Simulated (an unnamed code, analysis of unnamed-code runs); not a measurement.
# Cs2ThCl6 (P-3m1): a line between two Cl sites for an added hole

Question: does an added hole stay on the Cl atom where it is started in Cs2ThCl6 (P-3m1), and if so, how high is the barrier for a hop to another Cl site nearby? Model: a cell of 54 host atoms.

Program: the unnamed code. Level of theory: plane-wave PAW DFT, PBEsol+U; relaxation of all atoms of a supercell at fixed charge in a uniform background; PAW set soft_1. Results are calculated unless marked as measured.

### 1. The starting structure

The cell holds 54 atoms: 12 Cs, 6 Th and 36 Cl. Its edges and angles: a = 13.079 Å, b = 13.079 Å, c = 12.031 Å, α = 90.0°, β = 90.0°, γ = 120.0°. It derives from Cs2ThCl6 (space group P-3m1). Nearest the centre at fractional (0.752, 0.504, 0.500): Cl12 at 1.83 Å, Cl51 at 1.83 Å, Th36 at 1.93 Å, Cs30 at 3.27 Å, Cs4 at 3.27 Å, Cl53 at 3.29 Å, Cl18 at 3.29 Å, Cl46 at 4.12 Å.

Hubbard terms: Th f 5.0 eV, Cl p 7.0 eV. They were chosen, not fitted, to curb self-interaction in the shells named, the trial site's among them. The two sites are Cl12 and Cl51. The cell's shortest repeat is 12.0 Å.

### 2. The cell without the carrier

The neutral cell is relaxed first, from small random displacements, so that bond lengths and moments with the carrier can be set beside those of a relaxed cell without it.

neutral.relax/input.yaml reads:

```yaml
crystal:
  lattice:
    - [11.32691251, 6.53959599, 0.0]
    - [-11.32691251, 6.53959599, 0.0]
    - [0.0, 0.0, 12.03132118]
  atoms:
    - { symbol: Cs, position: [0.0, 0.333333, 0.132407] }
    - { symbol: Cs, position: [0.333333, 0.0, 0.132407] }
    - { symbol: Cs, position: [0.666667, 0.666667, 0.132407] }
    - { symbol: Cs, position: [0.0, 0.666667, 0.367593] }
    - { symbol: Cs, position: [0.333333, 0.333333, 0.367593] }
    - { symbol: Cs, position: [0.666667, 0.0, 0.367593] }
    - { symbol: Th, position: [0.0, 0.0, 0.0] }
    - { symbol: Th, position: [0.333333, 0.666667, 0.0] }
    - { symbol: Th, position: [0.666667, 0.333333, 0.0] }
    - { symbol: Cl, position: [0.0, 0.170717, 0.378981] }
    - { symbol: Cl, position: [0.333333, 0.837384, 0.378981] }
    - { symbol: Cl, position: [0.666667, 0.50405, 0.378981] }
    - { symbol: Cl, position: [0.162616, 0.49595, 0.378981] }
    - { symbol: Cl, position: [0.49595, 0.162616, 0.378981] }
    - { symbol: Cl, position: [0.829283, 0.829283, 0.378981] }
    - { symbol: Cl, position: [0.170717, 0.0, 0.378981] }
    - { symbol: Cl, position: [0.50405, 0.666667, 0.378981] }
    - { symbol: Cl, position: [0.837384, 0.333333, 0.378981] }
    - { symbol: Cl, position: [0.0, 0.829283, 0.121019] }
    - { symbol: Cl, position: [0.333333, 0.49595, 0.121019] }
    - { symbol: Cl, position: [0.666667, 0.162616, 0.121019] }
    - { symbol: Cl, position: [0.170717, 0.170717, 0.121019] }
    - { symbol: Cl, position: [0.50405, 0.837384, 0.121019] }
    - { symbol: Cl, position: [0.837384, 0.50405, 0.121019] }
    - { symbol: Cl, position: [0.162616, 0.666667, 0.121019] }
    - { symbol: Cl, position: [0.49595, 0.333333, 0.121019] }
    - { symbol: Cl, position: [0.829283, 0.0, 0.121019] }
    - { symbol: Cs, position: [0.0, 0.333333, 0.632407] }
    - { symbol: Cs, position: [0.333333, 0.0, 0.632407] }
    - { symbol: Cs, position: [0.666667, 0.666667, 0.632407] }
    - { symbol: Cs, position: [0.0, 0.666667, 0.867593] }
    - { symbol: Cs, position: [0.333333, 0.333333, 0.867593] }
    - { symbol: Cs, position: [0.666667, 0.0, 0.867593] }
    - { symbol: Th, position: [0.0, 0.0, 0.5] }
    - { symbol: Th, position: [0.333333, 0.666667, 0.5] }
    - { symbol: Th, position: [0.666667, 0.333333, 0.5] }
    - { symbol: Cl, position: [0.0, 0.170717, 0.878981] }
    - { symbol: Cl, position: [0.333333, 0.837384, 0.878981] }
    - { symbol: Cl, position: [0.666667, 0.50405, 0.878981] }
    - { symbol: Cl, position: [0.162616, 0.49595, 0.878981] }
    - { symbol: Cl, position: [0.49595, 0.162616, 0.878981] }
    - { symbol: Cl, position: [0.829283, 0.829283, 0.878981] }
    - { symbol: Cl, position: [0.170717, 0.0, 0.878981] }
    - { symbol: Cl, position: [0.50405, 0.666667, 0.878981] }
    - { symbol: Cl, position: [0.837384, 0.333333, 0.878981] }
    - { symbol: Cl, position: [0.0, 0.829283, 0.621019] }
    - { symbol: Cl, position: [0.333333, 0.49595, 0.621019] }
    - { symbol: Cl, position: [0.666667, 0.162616, 0.621019] }
    - { symbol: Cl, position: [0.170717, 0.170717, 0.621019] }
    - { symbol: Cl, position: [0.50405, 0.837384, 0.621019] }
    - { symbol: Cl, position: [0.837384, 0.50405, 0.621019] }
    - { symbol: Cl, position: [0.162616, 0.666667, 0.621019] }
    - { symbol: Cl, position: [0.49595, 0.333333, 0.621019] }
    - { symbol: Cl, position: [0.829283, 0.0, 0.621019] }
basis:
  ecutwfc: 420
  xc_grid: 2
hamiltonian:
  xc: pbesol
  hubbard:
    sites:
      - { species: Th, l: f, u_eff: 5.0 }
      - { species: Cl, l: p, u_eff: 7.0 }
    projectors: ortho-atomic
  pseudopotentials: { kind: paw, paw: { folder: soft_1 }, xc_functional: pbe }
kpoints:
  mp_grid: { grid: [1, 1, 1] }
scf:
  occupations: { method: fermi_dirac, width: 0.01 }
  max_iter: 120
  lower_state_search: "off"
output:
  forces: true
relax:
  f_tol: 0.02
  max_steps: 70
  random_displacement: { amplitude: 0.04, seed: 5850 }
checkpoint:
  write: "../neutral.relax.run"
  compress: false
  write_wavefunctions: true
  write_every: 100000
```

Started as:

```sh
dft run input.yaml --threads 4 --pin off --max-ram 9420MiB --backend cpu --events-out ev --progress --plain --runs-dir out
```

Numbers of over 12 decimals in the logs are rounded to 6 here.

Log:

```text
[... repeated set-up lines and file paths are left out, and long positions are rounded to six places ...]
Engine: dft, aarch64-unknown-linux-gnu
Pseudopotentials: kind: paw
Pseudopotential: Cs, paw, valence charge 9, recommended cutoff 420 eV (normal), soft_1/Cs.paw
Pseudopotential: Th, paw, valence charge 12, recommended cutoff 420 eV (normal), soft_1/Th.paw
Pseudopotential: Cl, paw, valence charge 7, recommended cutoff 420 eV (normal), soft_1/Cl.paw
Functional definition: PBEsol
  exchange = pbesol_x
  correlation = pbesol_c
Crystal: 54 atoms, lattice volume = 1782.402 Å³
Basis set: ecut = 420 eV, 34841 PW (Γ), exchange–correlation on 180×180×162 points (8 copies of the dense FFT grid, shifted against one another)
Bands: 270, of which v1, the nominal top of the filled ones, is band 216 counted from 1 (215 counted from 0)
Symmetry: 1 space group operations
k-points: 1
Non-local potential: Cs, projectors of the file, l = 0: 3, l = 1: 2, l = 2: 2, l = 3: 2
Non-local potential: Th, projectors of the file, l = 0: 3, l = 1: 2, l = 2: 2, l = 3: 3
Non-local potential: Cl, projectors of the file, l = 0: 2, l = 1: 2, l = 2: 1
PAW form: soft (Blöchl's): semilocal exchange-correlation on the pseudo side does not see the compensation charge
PAW frozen core: Cs, regenerated for the run's functional, and the local potential with it (the file was generated under x = pbe(κ = 0.804, μ = 0.219515), c = pbe(β = 0.066725))
PAW frozen core: Th, regenerated for the run's functional, and the local potential with it (the file was generated under x = pbe(κ = 0.804, μ = 0.219515), c = pbe(β = 0.066725))
[...]
[... 2 atoms left out ...]
  atom  18  Cl    -0.00412955     0.00222177    -0.00065091
  [... 11 atoms left out ...]
  atom  30  Cs     0.00346907    -0.00286412     0.00628246
  [... 5 atoms left out ...]
  atom  36  Th     0.00531977     0.00002106    -0.01434755
  [... 9 atoms left out ...]
  atom  46  Cl    -0.00052009    -0.00310405     0.00420888
  [... 4 atoms left out ...]
  atom  51  Cl     0.00013425     0.00448652     0.00760276
  [... 1 atom left out ...]
  atom  53  Cl    -0.00585736    -0.00297762     0.01136230
  [... 1 atom left out ...]
  max |Σ_I F_I| component: 2.46e-5 eV/Å
--- Band table (eV) ---
  k-point 0: bands = ["-37.9428", "-37.9371", "-37.9362", "-37.9354", [... 262 left out ...] "6.6860", "6.6861", "6.6886", "6.6894"]
Occupation matrices written to <dir>
--- Relaxed structure (4 steps of the walk, 4 accepted, 0 SCFs on fresh bases) ---
  F+E_penalty+E_count = -183645.52489149 eV   max|allowed force component| = 1.435e-2 eV/Å
  atoms:
    - { symbol: Cs, position: [0.000768, 0.334547, 0.141831] }
    - { symbol: Cs, position: [0.334205, 0.001057, 0.142133] }
    [... 1 atom left out ...]
    - { symbol: Cs, position: [0.000227, 0.667171, 0.358097] }
    [... 7 atoms left out ...]
    - { symbol: Cl, position: [0.668539, 0.509583, 0.377056] }
    [... 1 atom left out ...]
    - { symbol: Cl, position: [0.492594, 0.158532, 0.377297] }
    - { symbol: Cl, position: [0.825757, 0.825569, 0.376580] }
    [... 2 atoms left out ...]
    - { symbol: Cl, position: [0.842539, 0.333790, 0.377339] }
    [... 11 atoms left out ...]
    - { symbol: Cs, position: [0.667356, 0.667909, 0.642021] }
    [... 5 atoms left out ...]
    - { symbol: Th, position: [0.667351, 0.334003, 0.500520] }
    [... 9 atoms left out ...]
    - { symbol: Cl, position: [0.001146, 0.825641, 0.622720] }
    [... 4 atoms left out ...]
    - { symbol: Cl, position: [0.842108, 0.509086, 0.624020] }
    [... 1 atom left out ...]
    - { symbol: Cl, position: [0.491279, 0.334000, 0.622072] }
    [... 1 atom left out ...]
[key lines of the parts left out:]
SCF converged after 6 iterations
Free energy (F): -183645.524891 eV
Fermi energy:    2.838460 eV
```

Elapsed: 99 s, on 4 threads of Arm Neoverse N1, shared host; peak memory 1.9 GiB; 6.4 min of CPU time.

The largest displacement from an ideal site is 0.119 Å.

[end of part 1 of 3]

[Logs are printed without paths, hosts, clocks, repeated set-up lines and the standing remarks that a program may print on its own settings, such as how far it seeks lower states.]

[Hosts, paths, dates, database ids (printed as entryN), source tags and the programs' standing remarks are cut or masked in the printed files.]
